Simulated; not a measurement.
**Te2Pt monolayer (1T): modes against biaxial strain in the plane of the sheet**

Wanted: the shifts of the zone-centre modes of Te2Pt monolayer (1T) with strain.

Calculated with an electronic-structure code; DFT LDA, scalar-relativistic, plane waves, PAW; PAW set soft_1.

## Step 1: The starting structure

The cell holds 3 atoms: 1 Pt and 2 Te. Its edges and angles: a = 3.880 Å, b = 3.880 Å, c = 30.424 Å, α = 90.0°, β = 90.0°, γ = 120.0°. Vacuum lies along c. The height across the vacuum is the one that the program set for its solve, not the one typed.

## Step 2: A rough relaxation first

The start is far from rest, so a relaxation with loose tolerances brings it close first. The program lengthens the typed cell of 20.0 Å along the normal to 30.4 Å, as its cut-off of the electrostatics needs, and moves no atom.

The input, input.yaml:

```yaml
crystal:
  lattice:
    - [3.88, 0.0, 0.0]
    - [-1.94, 3.36018, 0.0]
    - [0.0, 0.0, 20.0]
  atoms:
    - { symbol: Pt, position: [0.0, 0.0, 0.5] }
    - { symbol: Te, position: [0.333333, 0.666667, 0.5828] }
    - { symbol: Te, position: [0.666667, 0.333333, 0.4172] }
  periodic: [true, true, false]
kpoints:
  mp_grid: { grid: [6, 6, 1] }
hamiltonian:
  xc: lda
  pseudopotentials: { kind: paw, paw: { folder: soft_1 }, xc_functional: pbe }
scf:
  occupations: { method: gaussian, width: 0.1 }
output:
  forces: true
  stress: true
  eigenvalues: true
relax:
  adjacent_minimum: "off"
  f_tol: 0.05
  max_steps: 80
  cell: { stress_2d_tol: 0.02 }
```

Run with:

```sh
dft run input.yaml --threads 4 --pin off --max-ram 16384MiB --backend cpu --events-out ev --progress --plain --runs-dir out
```

Numbers of over 12 decimals in the logs are rounded to 6 here.

What it wrote:

```text
[...]
F+E_penalty+E_count = -25901.65479694 eV   max|allowed force component| = 3.452e-3 eV/Å   (the final SCF, on the basis selected at the relaxed cell)
  cell:  # Å, volume = 409.1175 Å³
    - [3.940493, 0.0, 0]
    - [-1.970246, 3.412567, 0]
    - [0, 0, 30.424]
  atoms:
    - { symbol: Pt, position: [0, 0, 0.328688] }
    - { symbol: Te, position: [0.333333, 0.666667, 0.373766] }
    - { symbol: Te, position: [0.666667, 0.333333, 0.283610] }
[key lines of the parts left out:]
SCF converged after 8 iterations
Free energy (F): -25901.654797 eV
Fermi energy:    -4.461519 eV
P = ½ c Tr σ = 0.0072 N/m
```

Run time: 9.1 s. Hardware: 4 threads of Arm Neoverse V2, shared host; peak memory 0.67 GiB; 34 s of CPU time.

Relaxation path:

```tsv
step	energy less that of the first step (eV)	largest force component (eV/Å)	volume (Å³)
1	0.0000	2.1968	396.65
2	-0.5937	0.4905	392.73
3	-0.6405	0.2467	408.54
4	-0.6455	0.0032	409.12
5*	-0.6464	0.0035	409.12
```

Relaxation steps marked * repeat the geometry before them on a plane-wave basis chosen anew for their cell, so energy and pressure can jump there.

Forces are held to the 12 operations that the run works with; a distortion that breaks them can't arise in this run.

```tsv
cell as run	before	after	change
a (Å)	3.880	3.940	+1.6 %
b (Å)	3.880	3.940	+1.6 %
```

The atoms that moved most (Å, along periodic axes as changes of fractional coordinates times the final cell, across vacuum about the mean position):

```tsv
atom	dx	dy	dz	length
Te3	0.000	0.000	0.285	0.285
Te2	0.000	0.000	-0.285	0.285
```

Final coordinates:

```
Pt Te
1.0
     3.94049    0.00000    0.00000
    -1.97025    3.41257    0.00000
     0.00000    0.00000   30.42400
Pt Te
1 2
Cartesian
  0.0000 0.0000 10.0000
  0.0000 2.2750 11.3715
  1.9702 1.1375 8.6285
```

Numbers from this step:

| Property | Result |
| --- | --- |
| gap on the k-mesh | 0.9690 eV |
| area per atom | 4.482 Å² |

The relaxation ends with a largest force component of 0.0035 eV/Å.

## Step 3: Bringing the structure to rest

The cell and atoms are relaxed, since residual forces and stress would shift the frequencies.

input.yaml, the sections that differ from step 2:

```yaml
crystal:
  lattice:
    - [3.9404927629, 0.0, 0.0]
    - [-1.9702463815, 3.4125668361, 0.0]
    - [0.0, 0.0, 30.424]
  atoms:
    - { symbol: Pt, position: [0.0, 0.0, 0.328687878] }
    - { symbol: Te, position: [0.3333333333, 0.6666666667, 0.3737659703] }
    - { symbol: Te, position: [0.6666666667, 0.3333333333, 0.2836097857] }
  periodic: [true, true, false]
kpoints:
  mp_grid: { grid: [9, 9, 1] }
scf:
  occupations: { method: gaussian, width: 0.02 }
relax:
  adjacent_minimum: "off"
  f_tol: 0.005
  max_steps: 80
  cell: { stress_2d_tol: 0.02 }
# hamiltonian, output: as in step 2
```

What it wrote:

```text
[...]
Crystal: 3 atoms, lattice volume = 409.117 Å³
Basis set: ecut = 420 eV, 8093 PW (Γ)
Bands: 30, of which v1, the nominal top of the filled ones, is band 25 counted from 1 (24 counted from 0)
Symmetry: 12 space group operations
[...]
k-points: 12 of 81
[...]
° read free of the cell's end (the report's vacuum.weakly_bound_levels)
--- Relaxed structure (4 steps of the walk, 3 accepted, 1 SCFs on fresh bases) ---
[...]
cell:  # Å, volume = 408.4961 Å³
    - [3.937499, 2.8845710035792617e-11, 0]
    - [-1.968750, 3.409974, 0]
    - [0, 0, 30.424]
  atoms:
    - { symbol: Pt, position: [0, 0, 0.328687878] }
    - { symbol: Te, position: [0.333333, 0.666667, 0.373843] }
    - { symbol: Te, position: [0.666667, 0.333333, 0.283532] }
[key lines of the parts left out:]
SCF converged after 8 iterations
Free energy (F): -25901.665671 eV
Fermi energy:    -4.566710 eV
P = ½ c Tr σ = -0.0013 N/m
```

The job ended after 15 s (4 threads; peak memory 0.73 GiB; 54 s of CPU time).

Little changed from the start: no atom moved by 0.005 Å and no cell edge by 0.1 %.

This step gave:

```
gap on the k-mesh : 0.6871 eV
area per atom     : 4.476 Å²
```

## Step 4: Tight relaxation

Phonons need small forces and stress, so the relaxation is finished with tight tolerances on 9×9×1 k points.

The input, input.yaml:

```yaml
crystal:
  lattice:
    - [3.9374991884, 0.0, 0.0]
    - [-1.9687495942, 3.4099743245, 0.0]
    - [0.0, 0.0, 30.424]
  atoms:
    - { symbol: Pt, position: [0.0, 0.0, 0.328687878] }
    - { symbol: Te, position: [0.3333333333, 0.6666666667, 0.3738433235] }
    - { symbol: Te, position: [0.6666666667, 0.3333333333, 0.2835324325] }
  periodic: [true, true, false]
kpoints:
  mp_grid: { grid: [9, 9, 1] }
hamiltonian:
  xc: lda
  pseudopotentials: { kind: paw, paw: { folder: soft_1 }, xc_functional: pbe }
scf:
  occupations: { method: fixed }
output:
  forces: true
  stress: true
  eigenvalues: true
  write_density: true
  write_potential: true
  elf: true
  volumetric_format: npy
relax:
  adjacent_minimum: "off"
  f_tol: 0.001
  max_steps: 60
  cell: { stress_2d_tol: 0.002 }
```

What it wrote:

```text
[...]
Crystal: 3 atoms, lattice volume = 408.496 Å³
Basis set: ecut = 420 eV, 8093 PW (Γ)
Bands: 30, of which v1, the nominal top of the filled ones, is band 25 counted from 1 (24 counted from 0)
Symmetry: 12 space group operations
[...]
k-points: 12 of 81
[...]
° read free of the cell's end (the report's vacuum.weakly_bound_levels)
--- Relaxed structure (1 steps of the walk, 1 accepted, 1 SCFs on fresh bases) ---
[...]
cell:  # Å, volume = 408.4961 Å³
    - [3.937499, 0.0, 0.0]
    - [-1.968750, 3.409974, 0.0]
    - [0.0, 0.0, 30.424]
  atoms:
    - { symbol: Pt, position: [0.0, 0.0, 0.328687878] }
    - { symbol: Te, position: [0.333333, 0.666667, 0.373843] }
    - { symbol: Te, position: [0.666667, 0.333333, 0.2835324325] }
[key lines of the parts left out:]
SCF converged after 8 iterations
Free energy (F): -25901.665671 eV
Fermi energy:    -4.909930 eV
P = ½ c Tr σ = -0.0013 N/m
```

Wall time 7.8 s (4 threads); peak memory 0.71 GiB; 29 s of CPU time.

Little changed from the start: no atom moved by 0.005 Å and no cell edge by 0.1 %.

Valence density in the ac plane at fractional y = 0.000, with atoms of Pt within 0.2 Å of it. It is the smooth field of the valence electrons, not physical close to the nuclei.

Values in units of 1e0 e/Å³, 24 rows by 14 columns, each cell a mean:
```
0.0 0.0 0.0 0.0 0.0 0.0 0.0 0.0 0.0 0.0 0.0 0.0 0.0 0.0
0.0 0.0 0.0 0.0 0.0 0.0 0.0 0.0 0.0 0.0 0.0 0.0 0.0 0.0
0.0 0.0 0.0 0.0 0.0 0.0 0.0 0.0 0.0 0.0 0.0 0.0 0.0 0.0
0.0 0.0 0.0 0.0 0.0 0.0 0.0 0.0 0.0 0.0 0.0 0.0 0.0 0.0
0.0 0.0 0.0 0.0 0.0 0.0 0.0 0.0 0.0 0.0 0.0 0.0 0.0 0.0
0.0 0.0 0.0 0.0 0.0 0.0 0.0 0.0 0.0 0.0 0.0 0.0 0.0 0.0
0.0 0.0 0.0 0.0 0.0 0.0 0.0 0.0 0.0 0.0 0.0 0.0 0.0 0.0
0.0 0.0 0.0 0.0 0.0 0.0 0.0 0.0 0.0 0.0 0.0 0.0 0.0 0.0
0.0 0.0 0.0 0.0 0.0 0.0 0.0 0.0 0.0 0.0 0.0 0.0 0.0 0.0
0.0 0.0 0.0 0.0 0.0 0.0 0.0 0.0 0.0 0.0 0.0 0.0 0.0 0.0
0.0 0.0 0.0 0.0 0.0 0.0 0.0 0.0 0.0 0.0 0.0 0.0 0.0 0.0
0.0 0.0 0.0 0.0 0.0 0.0 0.0 0.0 0.0 0.0 0.0 0.0 0.0 0.0
0.0 0.0 0.0 0.0 0.0 0.0 0.0 0.0 0.0 0.0 0.0 0.0 0.0 0.0
0.0 0.0 0.0 0.0 0.0 0.0 0.0 0.0 0.0 0.0 0.0 0.0 0.0 0.0
0.1 0.1 0.1 0.1 0.1 0.2 0.2 0.2 0.2 0.2 0.1 0.1 0.1 0.1
4.9 3.9 2.0 0.7 0.4 0.3 0.3 0.3 0.3 0.3 0.4 1.0 2.6 4.3
5.7 4.5 2.3 0.8 0.4 0.3 0.2 0.2 0.2 0.3 0.5 1.1 3.0 4.9
0.1 0.1 0.1 0.1 0.2 0.2 0.2 0.3 0.2 0.2 0.1 0.1 0.1 0.1
0.0 0.0 0.0 0.0 0.0 0.0 0.0 0.0 0.0 0.0 0.0 0.0 0.0 0.0
0.0 0.0 0.0 0.0 0.0 0.0 0.0 0.0 0.0 0.0 0.0 0.0 0.0 0.0
0.0 0.0 0.0 0.0 0.0 0.0 0.0 0.0 0.0 0.0 0.0 0.0 0.0 0.0
0.0 0.0 0.0 0.0 0.0 0.0 0.0 0.0 0.0 0.0 0.0 0.0 0.0 0.0
0.0 0.0 0.0 0.0 0.0 0.0 0.0 0.0 0.0 0.0 0.0 0.0 0.0 0.0
0.0 0.0 0.0 0.0 0.0 0.0 0.0 0.0 0.0 0.0 0.0 0.0 0.0 0.0
```
Columns run along a (3.9 Å), rows up along c (30.4 Å). Atoms in or near the plane, at fractional coordinates: Pt at (0.00, 0.33).

ELF in the ac plane at fractional y = 0.000, with atoms of Pt within 0.2 Å of it. It is the smooth field of the valence electrons, not physical close to the nuclei.

Values, 24 rows by 14 columns, each cell a mean:
```
0.00 0.00 0.00 0.00 0.00 0.00 0.00 0.00 0.00 0.00 0.00 0.00 0.00 0.00
0.00 0.00 0.00 0.00 0.00 0.00 0.00 0.00 0.00 0.00 0.00 0.00 0.00 0.00
0.00 0.00 0.00 0.00 0.00 0.00 0.00 0.00 0.00 0.00 0.00 0.00 0.00 0.00
0.00 0.00 0.00 0.00 0.00 0.00 0.00 0.00 0.00 0.00 0.00 0.00 0.00 0.00
0.00 0.00 0.00 0.00 0.00 0.00 0.00 0.00 0.00 0.00 0.00 0.00 0.00 0.00
0.00 0.00 0.00 0.00 0.00 0.00 0.00 0.00 0.00 0.00 0.00 0.00 0.00 0.00
0.00 0.00 0.00 0.00 0.00 0.00 0.00 0.00 0.00 0.00 0.00 0.00 0.00 0.00
0.00 0.00 0.00 0.00 0.00 0.00 0.00 0.00 0.00 0.00 0.00 0.00 0.00 0.00
0.00 0.00 0.00 0.00 0.00 0.00 0.00 0.00 0.00 0.00 0.00 0.00 0.00 0.00
0.00 0.00 0.00 0.00 0.00 0.00 0.00 0.00 0.00 0.00 0.00 0.00 0.00 0.00
0.00 0.00 0.00 0.00 0.00 0.00 0.00 0.00 0.00 0.00 0.00 0.00 0.00 0.00
0.00 0.00 0.00 0.00 0.00 0.00 0.00 0.00 0.00 0.00 0.00 0.00 0.00 0.00
0.00 0.00 0.00 0.00 0.01 0.02 0.02 0.03 0.02 0.01 0.01 0.00 0.00 0.00
0.01 0.01 0.02 0.06 0.15 0.28 0.36 0.39 0.34 0.23 0.12 0.05 0.02 0.01
0.12 0.13 0.17 0.28 0.45 0.57 0.61 0.62 0.61 0.54 0.40 0.24 0.15 0.13
0.51 0.47 0.40 0.36 0.38 0.41 0.38 0.37 0.39 0.41 0.37 0.36 0.42 0.48
0.53 0.49 0.41 0.36 0.37 0.39 0.36 0.34 0.37 0.39 0.36 0.37 0.44 0.50
0.14 0.15 0.19 0.30 0.46 0.57 0.60 0.61 0.60 0.54 0.41 0.26 0.16 0.14
0.01 0.01 0.03 0.07 0.17 0.31 0.39 0.42 0.38 0.26 0.14 0.05 0.02 0.01
0.00 0.00 0.00 0.00 0.01 0.02 0.03 0.03 0.03 0.02 0.01 0.00 0.00 0.00
0.00 0.00 0.00 0.00 0.00 0.00 0.00 0.00 0.00 0.00 0.00 0.00 0.00 0.00
0.00 0.00 0.00 0.00 0.00 0.00 0.00 0.00 0.00 0.00 0.00 0.00 0.00 0.00
0.00 0.00 0.00 0.00 0.00 0.00 0.00 0.00 0.00 0.00 0.00 0.00 0.00 0.00
0.00 0.00 0.00 0.00 0.00 0.00 0.00 0.00 0.00 0.00 0.00 0.00 0.00 0.00
```
Columns run along a (3.9 Å), rows up along c (30.4 Å). Atoms in or near the plane, at fractional coordinates: Pt at (0.00, 0.33).

Electrostatic potential energy in the ac plane at fractional y = 0.000, with atoms of Pt within 0.2 Å of it. With pseudopotentials it is smooth inside the atoms' cores, unlike the true potential.

Values in eV, 24 rows by 14 columns, each cell a mean:
```
  0   0   0   0   0   0   0   0   0   0   0   0   0   0
  0   0   0   0   0   0   0   0   0   0   0   0   0   0
  0   0   0   0   0   0   0   0   0   0   0   0   0   0
  0   0   0   0   0   0   0   0   0   0   0   0   0   0
  0   0   0   0   0   0   0   0   0   0   0   0   0   0
  0   0   0   0   0   0   0   0   0   0   0   0   0   0
  0   0   0   0   0   0   0   0   0   0   0   0   0   0
  0   0   0   0   0   0   0   0   0   0   0   0   0   0
  0   0   0   0   0   0   0   0   0   0   0   0   0   0
  0   0   0   0   0   0   0   0   0   0   0   0   0   0
  0   0   0   0   0   0   0   0   0   0   0   0   0   0
  0   0   0   0   0   0   0   0   0   0   0   0   0   0
  0   0   0   0   0   0   0   0   0   0   0   0   0   0
  0   0   0   0   0  -1  -1  -1  -1   0   0   0   0   0
 -1  -1  -2  -2  -4  -5  -7  -7  -7  -5  -3  -2  -1  -1
-11 -11 -10  -9  -7  -6  -6  -7  -6  -6  -7 -10 -11 -11
-12 -12 -11 -10  -7  -5  -6  -6  -6  -6  -8 -10 -11 -12
 -2  -2  -2  -2  -4  -6  -7  -8  -7  -5  -3  -2  -2  -2
  0   0   0   0  -1  -1  -1  -1  -1  -1   0   0   0   0
  0   0   0   0   0   0   0   0   0   0   0   0   0   0
  0   0   0   0   0   0   0   0   0   0   0   0   0   0
  0   0   0   0   0   0   0   0   0   0   0   0   0   0
  0   0   0   0   0   0   0   0   0   0   0   0   0   0
  0   0   0   0   0   0   0   0   0   0   0   0   0   0
```
Columns run along a (3.9 Å; values clipped at the 3rd and 97th percentile), rows up along c (30.4 Å). Atoms in or near the plane, at fractional coordinates: Pt at (0.00, 0.33).

The largest force component left is 0.052 meV/Å, within the tolerances set.

## Step 5: Modes at rest

The force constants come from the linear response of the density to a displacement.

The modes at rest are the reference of the series.

Edit input.yaml of step 4 so:

```diff
@@ -18,13 +18,4 @@
 output:
-  forces: true
-  stress: true
   eigenvalues: true
-  write_density: true
-  write_potential: true
-  elf: true
-  volumetric_format: npy
-relax:
-  adjacent_minimum: "off"
-  f_tol: 0.001
-  max_steps: 60
-  cell: { stress_2d_tol: 0.002 }
+phonons:
+  method: dfpt
```

What it wrote:

```text
Warning: crystal.symmetry: narrowed to the stabiliser of the run's FFT grids — unitary ops 12 → 6. A phonons.method: dfpt run fills in the rows of the dynamical matrix that it does not solve by its symmetry operations, which is exact only for operations that map its FFT grids onto themselves: filled in by any other, the frequencies could depend on the order in which like atoms are typed, or, by more than the grids' own error, on where the crystal sits among the grids' points. Excluded: 6 operations. The run can therefore solve more perturbations, solve them on more k-points, or both, and cost more. [rest of the remark cut]
[...]
Crystal: 3 atoms, lattice volume = 408.496 Å³
Basis set: ecut = 420 eV, 8093 PW (Γ), exchange–correlation on 54×54×432 points (8 copies of the dense FFT grid, shifted against one another)
Bands: 30, of which v1, the nominal top of the filled ones, is band 25 counted from 1 (24 counted from 0)
Symmetry: 12 space group operations
k-points: 25 of 81 (irreducible under 2 space group operations, time reversal used)
[...]
SCF iter   1: F=—  HF=-25902.248946 eV  |F-HF|=—  |Δ(HF+E_count)|=         —  Δρ=2.56e-2  dr2=2.47e0  ethr=3.10e-3  ⟨swp⟩=7.2  Hψ=3565  notcnv=0  defer=72
[...]
SCF iter  10: F=-25901.665661 eV  HF=-25901.665661 eV  |F-HF|=1.96e-10  |Δ(HF+E_count)|=   1.71e-9  Δρ=5.74e-8  dr2=1.79e-11  ethr=1.00e-12  ⟨swp⟩=31.0  Hψ=8533  notcnv=0
SCF 1 converged in 10 iterations: F = -25901.665661 eV  dr2 = 1.79e-11
[...]
DFPT response loops at Γ: preconditioner auto → none (the input reference at scf.mixing.eps_inf says where Resta's filter doesn't serve); β = 0.50; Broyden in place of MSR1
SCF converged after 10 iterations
Free energy (F): -25901.665661 eV
[...]
Internal energy: -25901.665661 eV  (E = F + TS)
E sigma→0 (E₀):  -25901.665661 eV
Fermi energy:    -4.909941 eV
[...]
--- Band table (eV; the first three rows and the last of 25) ---
  k-point 0: bands = [... 21 lower, -6.9525, -5.7233, -4.9099, -4.9099, -2.4267, -2.4267, -1.0594 (-1.0595°), -0.9148, ... 1 higher]
  k-point 1: bands = [... 21 lower, -7.1982, -5.5208, -5.3439, -5.0346, -3.3484, -2.6366, -0.6936 (-0.6941°), -0.4878, ... 1 higher]
  k-point 2: bands = [... 21 lower, -7.7198, -6.0782, -5.5129, -5.3183, -4.2120, -2.8388, -0.7881 (-0.7881°), -0.0990, ... 1 higher]
  k-point 24: bands = [... 21 lower, -8.0177, -7.1361, -6.8871, -5.7118, -4.2229, -3.2660, -0.2931, 0.2390, ... 1 higher]
  ° read free of the cell's end (the report's vacuum.weakly_bound_levels)
--- Phonons (Γ-DFPT): 6 representative perturbations + reference, on 25 of 81 k-points (Σ response iterations 26) ---
  ASR residual: 9.275e-5 → 0.000e0 eV/Å²; symmetrization residual: 1.467e-4 eV/Å²
  The last average, over the group as it would stand without the narrowing to the FFT grids, took up to 7.892e-6 eV/Å² of the zone centre's force constants
  ASR residual per site (eV/Å²): 9.28e-5 1.15e-6 1.16e-5
  Γ frequencies (cm⁻¹): 0.00 0.00 0.00 134.21 134.21 159.33 185.52 185.52 185.61
  non-analytic LO–TO correction: not included (Born effective charges unavailable; polar crystals: no LO–TO splitting at Γ)
```

Run time: 67 s. Hardware: 4 threads; peak memory 1.4 GiB.

The column dr2 measures how far the density is from self-consistency, as an energy; F and HF (Harris–Foulkes) agree once it is small.

Numbers from this step:

| Item | Value |
| --- | --- |
| sum-rule residual before enforcement | 9.28e-5 eV/Å² |
| point group | -3m |
| highest optical mode at the zone centre (no LO-TO term) | 185.6 cm⁻¹ |
| lowest optical zone-centre mode | 134.2 cm⁻¹ |

Without the LO-TO term. Patterns of degenerate modes are one choice out of their space. The modes at Γ (shares of kinetic energy by element, %):

```tsv
mode	frequency (cm⁻¹)	symmetry	Pt %	Te %
1	0.0	acoustic	43	57
2	0.0	acoustic	43	57
3	0.0	acoustic	43	57
4	134.2	Eg	0	100
5	134.2	Eg	0	100
6	159.3	A1g	0	100
7	185.5	Eu	57	43
8	185.5	Eu	57	43
9	185.6	A2u	57	43
```

Displacements in mode 4 (134.2 cm⁻¹), the largest set to 1:
```
Pt1  0.00  0.00  0.00
Te2  1.00  0.00  0.00
Te3 -1.00  0.00  0.00
```

Displacements in mode 9 (185.6 cm⁻¹), the largest set to 1:
```
Pt1  0.00  0.00  1.00
Te2  0.00  0.00 -0.76
Te3  0.00  0.00 -0.76
```

Before it was imposed, the acoustic sum rule was missed by 9.3e-5 eV/Å². Small misses are needed for a sound result but don't prove that mesh and cutoff are converged. The lowest optical mode is real, 134 cm⁻¹.

## Step 6: A member of the series: biaxial strain of +5 % in the plane of the sheet

The cell takes a biaxial strain of +5 % in the plane of the sheet. The cell is held, and the atoms relax in it.

input.yaml, the sections that differ from step 5:

```yaml
crystal:
  lattice:
    - [4.1343741478, 0.0, 0.0]
    - [-2.0671870739, 3.5804730408, 0.0]
    - [0.0, 0.0, 30.424]
  atoms:
    - { symbol: Pt, position: [0.0, 0.0, 0.328687878] }
    - { symbol: Te, position: [0.3333333333, 0.6666666667, 0.3711323471] }
    - { symbol: Te, position: [0.6666666667, 0.3333333333, 0.2862434089] }
  periodic: [true, true, false]
scf:
  occupations: { method: gaussian, width: 0.02 }
output:
  forces: true
  stress: true
  eigenvalues: true
relax:
  adjacent_minimum: "off"
  f_tol: 0.001
  max_steps: 60
# kpoints, hamiltonian: as in step 5
# phonons: removed
```

What it wrote:

```text
[...]
--- Relaxed structure (5 steps of the walk, 4 accepted, 0 SCFs on fresh bases) ---
  F+E_penalty+E_count = -25901.48713205 eV   max|allowed force component| = 2.173e-4 eV/Å
  cell:  # Å, volume = 450.3669 Å³
    - [4.134374, 0.0, 0.0]
    - [-2.067187, 3.580473, 0.0]
    - [0.0, 0.0, 30.424]
  atoms:
    - { symbol: Pt, position: [0, 0, 0.328688] }
    - { symbol: Te, position: [0.333333, 0.666667, 0.370470] }
    - { symbol: Te, position: [0.666667, 0.333333, 0.286906] }
[key lines of the parts left out:]
SCF converged after 2 iterations
Free energy (F): -25901.487132 eV
Fermi energy:    -4.738881 eV
P = ½ c Tr σ = -3.8894 N/m
```

The job ended after 16 s (4 threads; peak memory 0.71 GiB; 59 s of CPU time).

Step by step:

```tsv
step	energy less that of the first step (eV)	largest force component (eV/Å)
1	0.0000	0.2080
2	0.0480	0.7521
3	-0.0042	0.0106
4	-0.0042	0.0002
5	-0.0042	0.0002
```

Relaxation step 2 was tried and not accepted.

The run keeps the 12 symmetry operations that it works with, so distortions that break them were not tested.

The atoms that moved most (Å):

```tsv
atom	dx	dy	dz	length
Te2	0.000	0.000	-0.020	0.020
Te3	0.000	0.000	0.020	0.020
```

Final coordinates:

```
Pt Te
1.0
     4.13437    0.00000    0.00000
    -2.06719    3.58047    0.00000
     0.00000    0.00000   30.42400
Pt Te
1 2
Direct
  0.00000 0.00000 0.32869
  0.33333 0.66667 0.37047
  0.66667 0.33333 0.28691
```

This step gave:

```
gap on the k-mesh : 0.5683 eV
area per atom     : 4.934 Å²
```

The largest force component left is 0.22 meV/Å.

(Continued in part 2 of 2.)

[Logs are printed without paths, hosts, clocks, repeated set-up lines and the standing remarks that a program may print on its own settings, such as how far it seeks lower states.]

[Hosts, paths, dates, database ids (printed as entryN), source tags and the programs' standing remarks are cut or masked in the printed files.]
